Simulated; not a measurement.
The compound is CrTe2 (1H sheet).

The cell holds 3 atoms: 1 Cr and 2 Te. Its edges and angles: a = 3.385 Å, b = 3.385 Å, c = 30.970 Å, α = 90.0°, β = 90.0°, γ = 120.0°. Vacuum lies along c.

```
Cr Te
1.0
    -2.93156    1.69254    0.00000
     0.00000   -3.38507    0.00000
     0.00000    0.00000   30.96994
Cr Te
1 2
Direct
  0.00000 0.00000 0.31041
  0.33333 0.66667 0.36487
  0.33333 0.66667 0.25595
```

The structure was relaxed with LDA. The structure was generated from a model, not taken from a measurement. The runs that relaxed it are not among those shown. The program's search for lower electronic states was switched off, so nothing shows that the state found is the lowest. Spin-orbit coupling is left out unless a run names it. PAW set soft_2, made with PBE.

A constrained-RPA run (non-magnetic LDA; Cr d + anion p, bands v7 to c4, 6×6×1 mesh, medium accuracy) builds 11 functions on bands 9.6 eV wide, with 14.0 electrons in the window. The bare on-site interaction is 18.5 eV and the bare J 0.62 eV.

**Question.** What U and J survive the screening?

On the Cr d shell, U = 7.39 eV (40 % of the bare value), U′ = 6.39 eV, J = 0.50 eV.

The parent state is non-magnetic and the interaction static (zero frequency); U depends on the window and the orbitals, so it belongs to this model alone. A window that holds the anion p bands defines a model with explicit ligands; its U belongs to that model and is not the U of DFT+U.

Measured cost: 5.6 min on 8 threads of Arm Neoverse V2, shared host (SCF and constrained RPA, LDA, CrTe2, 3 atoms, k-mesh 12×12×1, cutoff 420 eV, screening k-mesh 6×6×1).

[Paths, hosts, dates, memory and timing lines, banners, echoed tables and standing remarks are left out of the program output.]

[Logs are printed without paths, hosts, clocks, repeated set-up lines and the standing remarks that a program may print on its own settings, such as how far it seeks lower states.]

[Runs of the session that timed out or met a known fault of the program may be left out.]

[Hosts, paths, dates, database ids (printed as entryN), source tags and the programs' standing remarks are cut or masked in the printed files.]
